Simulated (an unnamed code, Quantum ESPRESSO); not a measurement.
# Gate doping of 1T-HgBrI, 1 layer, part 3 of 8

Aim: where the induced charge goes and how the bands change when 1T-HgBrI, 1 layer is doped by a gate.

Quantum ESPRESSO 7.5; plane-wave DFT, PBE, GBRV ultrasoft pseudopotentials; geometry by the unnamed code with PAW datasets.

So far. Step 3 (Ground state: neutral sheet, no gate): The run needed 16 iterations to bring the estimated error under 1e-07 Ry.

## (6) Band structure: neutral sheet, no gate

The density is frozen and the levels are solved along a path.

Input file g0.bands.in:

```
&control
  prefix = 'g0.bands'
  outdir = './out'
  pseudo_dir = './pseudo'
  calculation = 'bands'
  tefield = .true.
  dipfield = .true.
/
&system
  ibrav = 0
  nat = 3
  ntyp = 3
  ecutwfc = 40
  ecutrho = 200
  occupations = 'smearing'
  smearing = 'fd'
  degauss = 0.004
  edir = 3
  emaxpos = 0.219567
  eopreg = 0.01
  eamp = 0.0
  nbnd = 19
/
&electrons
  conv_thr = 1e-07
  mixing_beta = 0.4
  electron_maxstep = 120
  mixing_mode = 'local-TF'
/
ATOMIC_SPECIES
  I   126.9045  i_pbe_v1.uspp.F.UPF
  Hg  200.5920  hg_pbe_v1.uspp.F.UPF
  Br  79.9040  br_pbe_v1.4.uspp.F.UPF
CELL_PARAMETERS angstrom
  4.26680245090131 0.00000000000000 0.00000000000000
  -2.13340122545065 3.69515931541024 0.00000000000000
  0.00000000000000 0.00000000000000 25.04679076850000
ATOMIC_POSITIONS crystal
  I   0.666666666667 0.333333333333 0.434598354141
  Hg  -0.000000000000 -0.000000000000 0.505115192171
  Br  0.333333333333 0.666666666667 0.566682667688
K_POINTS crystal_b
4
  0.0000000000 0.0000000000 0.0000000000 14
  0.5000000000 0.0000000000 0.0000000000 14
  0.3333333333 0.3333333333 0.0000000000 14
  0.0000000000 0.0000000000 0.0000000000 1
```

Run with:

```bash
> cp -r out/g0.save out/g0.bands.save
> cp out/g0.xml out/g0.bands.xml
> OMP_NUM_THREADS=1 mpirun -n 4 pw.x -nk 4 -in g0.bands.in > g0.bands.out
```

Output:

```text
[banner, memory and clock lines left out]
Program PWSCF v.7.5 starts

          URL

     Presently no symmetry can be used with electric field

     Atomic positions and unit cell read from directory:
     ./out/g0.bands.save/

     G-vector sticks info

     bravais-lattice index     =            0
     lattice parameter (alat)  =       8.0631  a.u.
     unit-cell volume          =    2664.9213 (a.u.)^3
     number of atoms/cell      =            3
     number of atomic types    =            3
     number of electrons       =        26.00
     number of Kohn-Sham states=           19
     kinetic-energy cutoff     =      40.0000  Ry
     charge density cutoff     =     200.0000  Ry
     Exchange-correlation=  SLA  PW   PBX  PBC
                           (   1   4   3   4   0   0   0)

     celldm(1)=   8.063088  celldm(2)=   0.000000  celldm(3)=   0.000000
     celldm(4)=   0.000000  celldm(5)=   0.000000  celldm(6)=   0.000000

     crystal axes: (cart. coord. in units of alat)
               a(1) = (   1.000000   0.000000   0.000000 )
               a(2) = (  -0.500000   0.866025   0.000000 )
               a(3) = (   0.000000   0.000000   5.870155 )

     reciprocal axes: (cart. coord. in units 2 pi/alat)
               b(1) = (  1.000000  0.577350 -0.000000 )
               b(2) = (  0.000000  1.154701  0.000000 )
               b(3) = (  0.000000 -0.000000  0.170353 )

     PseudoPot. # 1 for I  read from file:
     ./pseudo/i_pbe_v1.uspp.F.UPF
     Pseudo is Ultrasoft + core correction, Zval =  7.0
     Generated by new atomic code, or converted to UPF format
     Using radial grid of  893 points,  6 beta functions with:
                l(1) =   0
                l(2) =   0
                l(3) =   1
                l(4) =   1
                l(5) =   2
                l(6) =   2
     Q(r) pseudized with  8 coefficients,  rinner =    1.500   1.500   1.500
                                                       1.500   1.500

     PseudoPot. # 2 for Hg read from file:
     ./pseudo/hg_pbe_v1.uspp.F.UPF
     Pseudo is Ultrasoft + core correction, Zval = 12.0
     Generated by new atomic code, or converted to UPF format
     Using radial grid of  985 points,  6 beta functions with:
                l(1) =   0
                l(2) =   0
                l(3) =   1
                l(4) =   1
                l(5) =   2
                l(6) =   2
     Q(r) pseudized with  8 coefficients,  rinner =    2.000   2.000   2.000
                                                       2.000   2.000

     PseudoPot. # 3 for Br read from file:
     ./pseudo/br_pbe_v1.4.uspp.F.UPF
     Pseudo is Ultrasoft + core correction, Zval =  7.0
     Generated by new atomic code, or converted to UPF format
     Using radial grid of  879 points,  6 beta functions with:
                l(1) =   0
                l(2) =   0
                l(3) =   1
                l(4) =   1
                l(5) =   2
                l(6) =   2
     Q(r) pseudized with  8 coefficients,  rinner =    1.100   1.100   1.100
                                                       1.100   1.100

     atomic species   valence    mass     pseudopotential
     I                 7.00   126.90450     I ( 1.00)
     Hg               12.00   200.59200     Hg( 1.00)
     Br                7.00    79.90400     Br( 1.00)

     No symmetry found

   Cartesian axes

     site n.     atom                  positions (alat units)
         1        I      tau(   1) = (   0.5000000   0.2886751   2.5511596  )
         2        Hg     tau(   2) = (   0.0000000   0.0000000   2.9651044  )
         3        Br     tau(   3) = (  -0.0000000   0.5773503   3.3265150  )

     number of k points=    43  Fermi-Dirac smearing, width (Ry)=  0.0040
                       cart. coord. in units 2pi/alat
        k(    1) = (   0.0000000   0.0000000   0.0000000), wk =   0.0465116
        k(    2) = (   0.0357143   0.0206197   0.0000000), wk =   0.0465116
        k(    3) = (   0.0714286   0.0412393   0.0000000), wk =   0.0465116
        k(    4) = (   0.1071429   0.0618590   0.0000000), wk =   0.0465116
        k(    5) = (   0.1428571   0.0824786   0.0000000), wk =   0.0465116
        k(    6) = (   0.1785714   0.1030983   0.0000000), wk =   0.0465116
        k(    7) = (   0.2142857   0.1237179   0.0000000), wk =   0.0465116
        k(    8) = (   0.2500000   0.1443376   0.0000000), wk =   0.0465116
        k(    9) = (   0.2857143   0.1649572   0.0000000), wk =   0.0465116
        k(   10) = (   0.3214286   0.1855769   0.0000000), wk =   0.0465116
        k(   11) = (   0.3571429   0.2061965   0.0000000), wk =   0.0465116
        k(   12) = (   0.3928571   0.2268162   0.0000000), wk =   0.0465116
        k(   13) = (   0.4285714   0.2474358   0.0000000), wk =   0.0465116
        k(   14) = (   0.4642857   0.2680555   0.0000000), wk =   0.0465116
        k(   15) = (   0.5000000   0.2886751   0.0000000), wk =   0.0465116
        k(   16) = (   0.4880952   0.3092948   0.0000000), wk =   0.0465116
        k(   17) = (   0.4761905   0.3299144   0.0000000), wk =   0.0465116
        k(   18) = (   0.4642857   0.3505341   0.0000000), wk =   0.0465116
        k(   19) = (   0.4523810   0.3711537   0.0000000), wk =   0.0465116
        k(   20) = (   0.4404762   0.3917734   0.0000000), wk =   0.0465116
        k(   21) = (   0.4285714   0.4123930   0.0000000), wk =   0.0465116
        k(   22) = (   0.4166667   0.4330127   0.0000000), wk =   0.0465116
        k(   23) = (   0.4047619   0.4536324   0.0000000), wk =   0.0465116
        k(   24) = (   0.3928571   0.4742520   0.0000000), wk =   0.0465116
        k(   25) = (   0.3809524   0.4948717   0.0000000), wk =   0.0465116
        k(   26) = (   0.3690476   0.5154913   0.0000000), wk =   0.0465116
        k(   27) = (   0.3571429   0.5361110   0.0000000), wk =   0.0465116
        k(   28) = (   0.3452381   0.5567306   0.0000000), wk =   0.0465116
        k(   29) = (   0.3333333   0.5773503   0.0000000), wk =   0.0465116
        k(   30) = (   0.3095238   0.5361110   0.0000000), wk =   0.0465116
        k(   31) = (   0.2857143   0.4948717   0.0000000), wk =   0.0465116
        k(   32) = (   0.2619048   0.4536324   0.0000000), wk =   0.0465116
        k(   33) = (   0.2380952   0.4123930   0.0000000), wk =   0.0465116
        k(   34) = (   0.2142857   0.3711537   0.0000000), wk =   0.0465116
        k(   35) = (   0.1904762   0.3299144   0.0000000), wk =   0.0465116
        k(   36) = (   0.1666667   0.2886751   0.0000000), wk =   0.0465116
        k(   37) = (   0.1428571   0.2474358   0.0000000), wk =   0.0465116
        k(   38) = (   0.1190476   0.2061965   0.0000000), wk =   0.0465116
[...]
k = 0.3571 0.2062 0.0000 ( 11396 PWs)   bands (ev):

   -17.5700 -15.3811  -9.7042  -9.6215  -9.4862  -9.3505  -9.3074  -7.9151
    -6.3551  -5.4493  -5.4271  -4.4475  -4.0924  -2.0164   1.3292   2.6747
     3.2955   3.4751   3.6380

          k = 0.3929 0.2268 0.0000 ( 11416 PWs)   bands (ev):

   -17.5557 -15.3511  -9.7038  -9.6257  -9.4865  -9.3168  -9.2904  -7.9507
    -6.5081  -5.4949  -5.4888  -4.4030  -4.1048  -2.1096   1.3355   2.7427
     3.4171   3.4680   3.7164

          k = 0.4286 0.2474 0.0000 ( 11432 PWs)   bands (ev):

   -17.5450 -15.3280  -9.7042  -9.6361  -9.4828  -9.2879  -9.2764  -7.9750
    -6.6264  -5.5355  -5.5222  -4.3694  -4.1135  -2.1846   1.3340   2.7984
     3.3889   3.4572   3.8997

          k = 0.4643 0.2681 0.0000 ( 11406 PWs)   bands (ev):

   -17.5384 -15.3134  -9.7048  -9.6455  -9.4792  -9.2682  -9.2673  -7.9890
    -6.7013  -5.5647  -5.5365  -4.3484  -4.1187  -2.2329   1.3300   2.8396
     3.3301   3.4485   4.1506

          k = 0.5000 0.2887 0.0000 ( 11382 PWs)   bands (ev):

   -17.5362 -15.3084  -9.7050  -9.6491  -9.4778  -9.2641  -9.2612  -7.9935
    -6.7270  -5.5746  -5.5409  -4.3414  -4.1204  -2.2496   1.3281   2.8558
     3.3052   3.4452   4.3292

          k = 0.4881 0.3093 0.0000 ( 11400 PWs)   bands (ev):

   -17.5359 -15.3079  -9.7041  -9.6473  -9.4776  -9.2651  -9.2621  -7.9947
    -6.7231  -5.5860  -5.5383  -4.3409  -4.1308  -2.2403   1.3455   2.8587
     3.3110   3.4229   4.3390

          k = 0.4762 0.3299 0.0000 ( 11400 PWs)   bands (ev):

   -17.5352 -15.3063  -9.7015  -9.6418  -9.4768  -9.2682  -9.2647  -7.9985
    -6.7113  -5.6145  -5.5355  -4.3397  -4.1610  -2.2134   1.3968   2.8667
     3.3211   3.3716   4.3626

          k = 0.4643 0.3505 0.0000 ( 11386 PWs)   bands (ev):

   -17.5341 -15.3038  -9.6970  -9.6330  -9.4756  -9.2732  -9.2690  -8.0047
    -6.6918  -5.6557  -5.5357  -4.3389  -4.2071  -2.1718   1.4788   2.8764
     3.2686   3.3774   4.3905

          k = 0.4524 0.3712 0.0000 ( 11392 PWs)   bands (ev):

   -17.5326 -15.3003  -9.6909  -9.6210  -9.4739  -9.2801  -9.2749  -8.0131
    -6.6649  -5.7067  -5.5401  -4.3417  -4.2617  -2.1194   1.5868   2.8791
     3.1944   3.4234   4.4182

          k = 0.4405 0.3918 0.0000 ( 11394 PWs)   bands (ev):

   -17.5308 -15.2961  -9.6830  -9.6064  -9.4719  -9.2885  -9.2822  -8.0235
    -6.6309  -5.7645  -5.5500  -4.3631  -4.3050  -2.0607   1.7138   2.8584
     3.1511   3.4852   4.4454

          k = 0.4286 0.4124 0.0000 ( 11378 PWs)   bands (ev):

   -17.5287 -15.2913  -9.6735  -9.5897  -9.4697  -9.2983  -9.2909  -8.0355
    -6.5903  -5.8259  -5.5674  -4.4164  -4.3181  -2.0004   1.8508   2.8082
     3.1566   3.5607   4.4727

          k = 0.4167 0.4330 0.0000 ( 11374 PWs)   bands (ev):

   -17.5265 -15.2861  -9.6624  -9.5721  -9.4671  -9.3092  -9.3004  -8.0488
    -6.5435  -5.8877  -5.5941  -4.4752  -4.3223  -1.9423   1.9861   2.7486
     3.2001   3.6479   4.4999

          k = 0.4048 0.4536 0.0000 ( 11394 PWs)   bands (ev):

   -17.5242 -15.2807  -9.6499  -9.5547  -9.4638  -9.3209  -9.3104  -8.0626
    -6.4913  -5.9472  -5.6319  -4.5268  -4.3259  -1.8899   2.1048   2.7023
     3.2686   3.7440   4.5266

          k = 0.3929 0.4743 0.0000 ( 11382 PWs)   bands (ev):

   -17.5219 -15.2754  -9.6361  -9.5398  -9.4591  -9.3333  -9.3204  -8.0763
    -6.4344  -6.0019  -5.6808  -4.5668  -4.3302  -1.8455   2.1910   2.6842
     3.3545   3.8441   4.5519

          k = 0.3810 0.4949 0.0000 ( 11364 PWs)   bands (ev):

   -17.5198 -15.2704  -9.6212  -9.5302  -9.4512  -9.3459  -9.3296  -8.0890
    -6.3740  -6.0499  -5.7394  -4.5944  -4.3354  -1.8104   2.2369   2.6979
     3.4506   3.9412   4.5742

          k = 0.3690 0.5155 0.0000 ( 11380 PWs)   bands (ev):

   -17.5179 -15.2661  -9.6055  -9.5279  -9.4396  -9.3586  -9.3374  -8.1000
    -6.3121  -6.0891  -5.8044  -4.6106  -4.3409  -1.7849   2.2523   2.7303
     3.5458   4.0267   4.5906

          k = 0.3571 0.5361 0.0000 ( 11388 PWs)   bands (ev):

   -17.5165 -15.2626  -9.5894  -9.5327  -9.4255  -9.3711  -9.3433  -8.1086
    -6.2535  -6.1162  -5.8703  -4.6182  -4.3461  -1.7686   2.2537   2.7632
     3.6255   4.0924   4.5975

          k = 0.3452 0.5567 0.0000 ( 11384 PWs)   bands (ev):

   -17.5155 -15.2604  -9.5733  -9.5428  -9.4114  -9.3827  -9.3471  -8.1140
    -6.2115  -6.1236  -5.9278  -4.6205  -4.3500  -1.7601   2.2518   2.7858
     3.6767   4.1332   4.5955

          k = 0.3333 0.5774 0.0000 ( 11376 PWs)   bands (ev):

   -17.5152 -15.2596  -9.5603  -9.5542  -9.4031  -9.3897  -9.3485  -8.1159
    -6.2007  -6.1158  -5.9547  -4.6206  -4.3515  -1.7577   2.2508   2.7935
     3.6934   4.1467   4.5932

          k = 0.3095 0.5361 0.0000 ( 11388 PWs)   bands (ev):

   -17.5167 -15.2632  -9.5912  -9.5285  -9.4203  -9.3803  -9.3424  -8.1083
    -6.2197  -6.1495  -5.8651  -4.6235  -4.3449  -1.7635   2.2536   2.7643
     3.6395   4.1068   4.5832

          k = 0.2857 0.4949 0.0000 ( 11394 PWs)   bands (ev):

   -17.5218 -15.2751  -9.6252  -9.5075  -9.4405  -9.3809  -9.3299  -8.0862
    -6.2689  -6.1339  -5.7151  -4.6328  -4.3285  -1.7720   2.2556   2.6861
     3.5180   4.0235   4.4683

          k = 0.2619 0.4536 0.0000 ( 11402 PWs)   bands (ev):

   -17.5309 -15.2959  -9.6540  -9.4995  -9.4566  -9.3887  -9.3209  -8.0518
    -6.2845  -6.0771  -5.5594  -4.6387  -4.3129  -1.7732   2.2500   2.5685
     3.3826   3.8994   4.3317

          k = 0.2381 0.4124 0.0000 ( 11416 PWs)   bands (ev):

   -17.5440 -15.3253  -9.6752  -9.5134  -9.4608  -9.4004  -9.3190  -8.0073
    -6.2430  -5.9983  -5.4099  -4.6280  -4.3074  -1.7624   2.2343   2.4146
     3.2662   3.7343   4.1015

          k = 0.2143 0.3712 0.0000 ( 11434 PWs)   bands (ev):

   -17.5610 -15.3620  -9.6896  -9.5438  -9.4577  -9.4139  -9.3245  -7.9536
    -6.1420  -5.9066  -5.2727  -4.5934  -4.3129  -1.7405   2.1808   2.2595
     3.1670   3.5413   3.8138

          k = 0.1905 0.3299 0.0000 ( 11414 PWs)   bands (ev):

   -17.5813 -15.4040  -9.6999  -9.5819  -9.4557  -9.4256  -9.3361  -7.8914
    -5.9876  -5.8058  -5.1509  -4.5455  -4.3165  -1.7130   2.0102   2.1945
     3.0503   3.3269   3.5750

          k = 0.1667 0.2887 0.0000 ( 11376 PWs)   bands (ev):

   -17.6039 -15.4488  -9.7092  -9.6227  -9.4646  -9.4274  -9.3507  -7.8227
    -5.7968  -5.6888  -5.0445  -4.5203  -4.2837  -1.6907   1.8329   2.1169
     2.8849   3.1093   3.4063

          k = 0.1429 0.2474 0.0000 ( 11348 PWs)   bands (ev):

   -17.6276 -15.4937  -9.7199  -9.6627  -9.4854  -9.4200  -9.3637  -7.7513
    -5.6200  -5.5168  -4.9547  -4.5292  -4.2027  -1.6891   1.6931   1.9905
     2.6904   2.9064   3.2903

          k = 0.1190 0.2062 0.0000 ( 11346 PWs)   bands (ev):

   -17.6511 -15.5362  -9.7326  -9.6988  -9.5129  -9.4096  -9.3720  -7.6826
    -5.4713  -5.2972  -4.8909  -4.5238  -4.1058  -1.7254   1.5894   1.8326
     2.5077   2.7290   3.1669

          k = 0.0952 0.1650 0.0000 ( 11344 PWs)   bands (ev):

   -17.6729 -15.5741  -9.7467  -9.7292  -9.5428  -9.3989  -9.3756  -7.6219
    -5.3152  -5.1047  -4.8715  -4.4430  -4.0162  -1.8096   1.4256   1.7589
     2.3641   2.5846   3.0300

          k = 0.0714 0.1237 0.0000 ( 11332 PWs)   bands (ev):

   -17.6915 -15.6053  -9.7606  -9.7530  -9.5706  -9.3890  -9.3762  -7.5732
    -5.1524  -4.9779  -4.8877  -4.2749  -3.9450  -1.9349   1.1739   1.7998
     2.2788   2.4857   2.9190

          k = 0.0476 0.0825 0.0000 ( 11321 PWs)   bands (ev):

   -17.7058 -15.6287  -9.7723  -9.7698  -9.5928  -9.3812  -9.3756  -7.5383
    -5.0012  -4.9348  -4.8864  -4.0774  -3.8962  -2.0747   0.9244   1.8453
     2.2504   2.4643   2.8465

          k = 0.0238 0.0412 0.0000 ( 11357 PWs)   bands (ev):

   -17.7148 -15.6431  -9.7802  -9.7797  -9.6069  -9.3762  -9.3748  -7.5176
    -4.9514  -4.8880  -4.8568  -3.9210  -3.8694  -2.1881   0.7425   1.8541
     2.2329   2.5211   2.8252

          k = 0.0000 0.0000 0.0000 ( 11393 PWs)   bands (ev):

   -17.7179 -15.6479  -9.7830  -9.7830  -9.6117  -9.3745  -9.3745  -7.5108
    -4.9585  -4.8464  -4.8464  -3.8611  -3.8611  -2.2326   0.6756   1.8522
     2.2238   2.5533   2.8343

     XML data file, pseudopotentials, collected wavefunctions

[key lines of the parts left out:]
Dipole field         -0.0004 Ry au,
```

Read from the output:

| Property | Result |
| --- | --- |
| conduction bottom, on the run's zero | -2.250 eV |
| gap by band count | 1.612 eV |

Band numbers count within the set of bands kept for display. Electronic bands along the path, in eV, zero at the highest filled level of the SCF mesh; v1 is the highest filled band, c1 the lowest empty one:

| point | v4 | v3 | v2 | v1 | c1 | c2 | c3 | c4 |
| --- | --- | --- | --- | --- | --- | --- | --- | --- |
| Γ | -0.99 | -0.99 | 0.00 | 0.00 | 1.63 | 4.54 | 5.71 | 6.08 |
| halfway | -1.33 | -1.28 | -0.75 | -0.17 | 2.09 | 5.14 | 6.18 | 6.62 |
| M | -1.71 | -1.68 | -0.48 | -0.26 | 1.61 | 5.19 | 6.72 | 7.17 |
| halfway | -2.03 | -1.73 | -0.61 | -0.46 | 1.92 | 5.85 | 6.61 | 7.06 |
| K | -2.26 | -2.09 | -0.76 | -0.49 | 2.10 | 6.11 | 6.65 | 7.55 |
| halfway | -1.83 | -1.18 | -0.66 | -0.42 | 2.17 | 5.69 | 5.98 | 6.75 |
| Γ | -0.99 | -0.99 | 0.00 | 0.00 | 1.63 | 4.54 | 5.71 | 6.08 |

Along this path the valence top lies at Γ and the conduction bottom at M.

[end of part 3 of 8]

[Logs are printed without paths, hosts, clocks, repeated set-up lines and the standing remarks that a program may print on its own settings, such as how far it seeks lower states.]

[Hosts, paths, dates, database ids (printed as entryN), source tags and the programs' standing remarks are cut or masked in the printed files.]

[Maps of the electrostatic potential energy from the unnamed code leave out the sawtooth potential of an applied field or a dipole correction, so their vacuum need not be flat; planar profiles and work functions include it.]
